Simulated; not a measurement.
# Random alloy of the monoclinic HfO2-TiO2 line, x = 0.1875 (96 atoms): from LDA to hybrid functionals, part 2 of 2

What does exact exchange change in random alloy of the monoclinic HfO2-TiO2 line, x = 0.1875 (96 atoms)?

Kohn-Sham DFT, PBE, PAW (set soft_2), plane waves.

The cell: 26 Hf, 6 Ti and 64 O. The host structure and its lattice constant were typed by rule, without a check against the phase diagram. Only the Γ point is sampled, in a cell whose shortest periodic width is 10 Å. Spin–orbit coupling is left out.

So far. Step 6 (Functional PBEsol): Forces differ from the reference by 48 meV/Å r.m.s., 7.7 % of their size; the pressure by -7.4 GPa and the gap by -0.018 eV. Step 7 (Another try, on a changed input): The fault in the input: a cutoff far too low (basis.ecutwfc = "120 eV"). The fix is to take out basis.ecutwfc.

## Step 9: What the reference run shows (continued)

Electrostatic potential energy in the bc plane at fractional x = 0.135, with atoms of Hf and Ti within 0.2 Å of it. With pseudopotentials it is smooth inside the atoms' cores, unlike the true potential.

Values in eV, 13 rows by 16 columns, each cell a mean:
```
 15  15  10  -1   2  13  17  17  16  15  13   4   6  15  17  17
 18  15  -7 -23 -23   3  17  19  19  16  -1 -24 -21   6  18  19
 17  15   2 -16 -13   9  17  18  18  16   6 -14 -11  10  18  18
  6  11  15  13  15  17  17  13   8  13  15  15  15  17  16  11
-22 -12  12  18  19  18  12 -12 -21 -10  12  18  19  18  12 -14
-22 -12  12  18  19  18  11 -15 -22 -13  11  17  18  18  12 -13
  8  12  15  14  14  17  16  11   5  11  14  12  13  16  16  12
 18  16   4 -14 -11   9  17  19  18  15   2 -17 -13   9  17  19
 18  15  -6 -23 -23   2  17  19  18  14  -7 -23 -23   3  17  19
 15  15  10  -2   0  13  17  17  15  15  10  -1   2  13  17  17
 -9   3  14  17  17  18  14   1 -10   1  14  17  18  18  14   1
-22 -17  11  18  19  18  10 -19 -22 -18  10  18  19  18  10 -19
-12   0  14  16  17  18  14   0 -12   0  14  17  18  18  14  -2
```
Columns run along b (10.3 Å; values clipped at the 3rd and 97th percentile), rows up along c (10.5 Å). Atoms in or near the plane, at fractional coordinates: Hf at (0.02, 0.10), Hf at (0.23, 0.35), Hf at (0.02, 0.61), Hf at (0.23, 0.86), Hf at (0.52, 0.10), Hf at (0.73, 0.35), Hf at (0.52, 0.60), Ti at (0.73, 0.85).

Mean Löwdin charges: Hf +1.41, O -0.66, Ti +1.43 e. The largest share in the top eV of filled states is O p (94 % of the projected weight), and in the lowest eV of empty states Ti d (82 % of the projected weight).

## Step 10: Distances and neighbours

These statistics describe the geometry on which the runs were made.

Density 9.08 g/cm³, 11.34 Å³ an atom.

Pair distribution functions g(r), in bins of 0.2 Å:

| r (Å) | total | O-O | O-Hf | O-Ti | Hf-Hf | Hf-Ti | Ti-Ti |
| --- | --- | --- | --- | --- | --- | --- | --- |
| 1.90 | 0.22 | 0.00 | 0.47 | 0.58 | 0.00 | 0.00 | 0.00 |
| 2.10 | 3.30 | 0.00 | 7.54 | 6.92 | 0.00 | 0.00 | 0.00 |
| 2.30 | 1.12 | 0.00 | 2.44 | 2.94 | 0.00 | 0.00 | 0.00 |
| 2.50 | 0.97 | 2.19 | 0.00 | 0.00 | 0.00 | 0.00 | 0.00 |
| 2.70 | 1.07 | 2.40 | 0.00 | 0.00 | 0.00 | 0.00 | 0.00 |
| 2.90 | 1.24 | 2.79 | 0.00 | 0.00 | 0.00 | 0.00 | 0.00 |
| 3.10 | 0.13 | 0.30 | 0.00 | 0.00 | 0.00 | 0.00 | 0.00 |
| 3.30 | 0.57 | 0.60 | 0.00 | 0.00 | 3.00 | 1.77 | 4.36 |
| 3.50 | 1.20 | 0.81 | 0.52 | 0.54 | 5.04 | 6.70 | 2.05 |
| 3.70 | 1.14 | 0.91 | 1.62 | 1.71 | 0.00 | 0.00 | 0.00 |
| 3.90 | 1.46 | 1.09 | 1.46 | 1.18 | 3.33 | 2.18 | 6.33 |
| 4.10 | 0.90 | 1.38 | 0.54 | 0.54 | 0.32 | 0.69 | 0.00 |
| 4.30 | 0.97 | 0.32 | 1.85 | 1.96 | 0.00 | 0.00 | 0.00 |
| 4.50 | 1.35 | 0.53 | 2.33 | 2.42 | 0.69 | 0.55 | 1.18 |
| 4.70 | 0.67 | 1.07 | 0.44 | 0.40 | 0.00 | 0.00 | 0.00 |
| 4.90 | 0.82 | 0.26 | 1.58 | 1.61 | 0.00 | 0.00 | 0.00 |
| 5.10 | 1.03 | 1.54 | 0.27 | 0.26 | 2.05 | 2.12 | 1.81 |
| 5.30 | 1.23 | 1.94 | 0.56 | 0.75 | 0.92 | 1.20 | 0.00 |
| 5.50 | 1.00 | 1.12 | 1.16 | 0.97 | 0.00 | 0.00 | 0.00 |
| 5.70 | 1.07 | 0.87 | 1.06 | 1.11 | 1.86 | 2.17 | 0.73 |
| 5.90 | 0.82 | 0.77 | 0.84 | 0.81 | 0.89 | 0.97 | 0.69 |
| 6.10 | 0.93 | 1.21 | 0.66 | 0.72 | 0.89 | 0.74 | 0.65 |
| 6.30 | 0.94 | 1.41 | 0.39 | 0.34 | 1.27 | 1.20 | 2.42 |
| 6.50 | 1.08 | 0.42 | 1.56 | 1.52 | 1.79 | 2.03 | 1.15 |
| 6.70 | 1.04 | 1.18 | 0.92 | 0.87 | 1.00 | 1.05 | 0.53 |
| 6.90 | 0.97 | 0.34 | 1.78 | 1.79 | 0.25 | 0.30 | 0.00 |
| 7.10 | 0.57 | 0.64 | 0.53 | 0.61 | 0.38 | 0.59 | 0.00 |
| 7.30 | 1.48 | 1.59 | 1.16 | 1.11 | 2.22 | 2.82 | 0.00 |

Bonds by pair of elements; cutoffs follow the first minimum of g(r), held within bounds set by covalent radii, and pairs that aren't listed don't count as bonded:

| pair A-B | cutoff (Å) | bonds | mean length (Å) | spread (Å) | shortest (Å) | B about A | A about B |
| --- | --- | --- | --- | --- | --- | --- | --- |
| O-Hf | 2.82 | 182 | 2.13 | 0.079 | 1.98 | 2.84 | 7 |
| O-Ti | 2.64 | 42 | 2.13 | 0.084 | 1.99 | 0.656 | 7 |

How many atoms have how many bonded neighbours:

| element | mean | 3 | 4 | 7 |
| --- | --- | --- | --- | --- |
| Hf | 7 | 0 | 0 | 26 |
| O | 3.5 | 32 | 32 | 0 |
| Ti | 7 | 0 | 0 | 6 |

For some of the pairs, g(r) has its first main peak near 2.13 Å (O-Hf), 2.13 Å (O-Ti), 3.41 Å (Hf-Hf) and 3.44 Å (Hf-Ti). By these cutoffs all Hf atoms have 7, 50 % of O atoms have 3 and as many 4 and all Ti atoms have 7 bonded neighbours.

A closer look about O92, picked at random: 13 atoms, nearest first, numbered in the order of the input, with positions taken from that point.

| atom | x | y | z | distance (Å) | bonds | Löwdin charge (e) | Fx | Fy | Fz (eV/Å) |
| --- | --- | --- | --- | --- | --- | --- | --- | --- | --- |
| O92 | 0.00 | 0.00 | 0.00 | 0.00 | 3 | -0.64 | -0.53 | -0.12 | -0.06 |
| Hf88 | 1.10 | 1.54 | -0.71 | 2.02 | 7 | 1.41 | 1.04 | -0.45 | 0.74 |
| Hf15 | -1.76 | -1.02 | -0.27 | 2.05 | 7 | 1.41 | -0.24 | -0.46 | -0.63 |
| Hf73 | 0.70 | -0.65 | 1.92 | 2.15 | 7 | 1.42 | -0.15 | 0.06 | -0.35 |
| O82 | 2.23 | 0.46 | 0.93 | 2.46 | 4 | -0.69 | 0.55 | 0.24 | 0.22 |
| O6 | -1.06 | -1.71 | 1.59 | 2.57 | 3 | -0.64 | 0.79 | 0.40 | 0.34 |
| O89 | 0.42 | 0.88 | -2.58 | 2.76 | 3 | -0.62 | -0.71 | 0.11 | -0.45 |
| O19 | -0.60 | -2.54 | -0.97 | 2.79 | 3 | -0.65 | -0.06 | -0.55 | -1.06 |
| O77 | -0.47 | 0.86 | 2.62 | 2.80 | 3 | -0.65 | -0.14 | -0.05 | -0.15 |
| O43 | -0.57 | 2.59 | -1.01 | 2.84 | 3 | -0.62 | -0.33 | 0.25 | 0.28 |
| O72 | 1.76 | -2.20 | 0.73 | 2.91 | 4 | -0.68 | -0.14 | 0.74 | -0.19 |
| O47 | -2.38 | 0.40 | -1.69 | 2.94 | 4 | -0.69 | -0.47 | 0.99 | 0.30 |
| O34 | -2.82 | 0.47 | 0.94 | 3.01 | 4 | -0.68 | -0.34 | 0.28 | -0.69 |

The column of bonds counts only the pairs O-Hf within 2.82 Å, O-Ti within 2.64 Å; other neighbours, such as metal atoms beside each other in a compound, aren't counted, and periodic images can show an atom twice.

## Step 11: What came out

| Property | Result |
| --- | --- |
| free energy per atom | -4794.0628 eV/atom |
| density | 9.082 g/cm³ |
| pressure | 4.216 GPa |
| r.m.s. force component | 0.6201 eV/Å |
| gap (highest filled to lowest empty level) | 2.149 eV |
| wall time of the 6 DFT runs | 6.2 min |

What this shows: In order of size, the gap is 2.08 eV (LDA), 2.13 eV (PBEsol), 2.15 eV (PBE), 2.46 eV (r2SCAN) and 3.62 eV (HSE06). Among the changes of functional, dispersion, potentials or spin set against this reference, functional HSE06 moves the forces most, by 102 meV/Å r.m.s. (16 %). The gap changes by +1.47 eV with HSE06.

Between filled and empty levels lie 2.15 eV at Γ alone; the mesh holds the band edges only if they fold onto it, so the gap at this level can be narrower or closed. By these cutoffs all Hf atoms have 7, 50 % of O atoms have 3 and as many 4 and all Ti atoms have 7 bonded neighbours.

What to keep in mind: The geometry was built by rule, was displaced at random and isn't relaxed at this level: its force components are 0.62 eV/Å r.m.s. The pressure of 4.2 GPa belongs to a cell and atoms that aren't relaxed at this level.

Wall times in the study that this comes from, which may hold more runs than are used here (Hf13Ti3O32, 96 atoms, k-mesh 1×1×1), all on 4 threads of AMD EPYC 9B45 (Zen 5), shared host:

| run | level | cutoff | wall time |
| --- | --- | --- | --- |
| SCF and DOS | PBE | 420 eV | 18 s |
| SCF and DOS | HSE06 | 420 eV | 5 min |
| SCF and DOS | r2SCAN | 500 eV | 25 s |
| SCF and DOS | LDA | 420 eV | 13 s |
| SCF and DOS | PBEsol | 420 eV | 14 s |
| SCF (altered settings) | PBE | 120 eV | 3.3 s |

[Logs are printed without paths, hosts, clocks, repeated set-up lines and the standing remarks that a program may print on its own settings, such as how far it seeks lower states.]

[Hosts, paths, dates, database ids (printed as entryN), source tags and the programs' standing remarks are cut or masked in the printed files.]
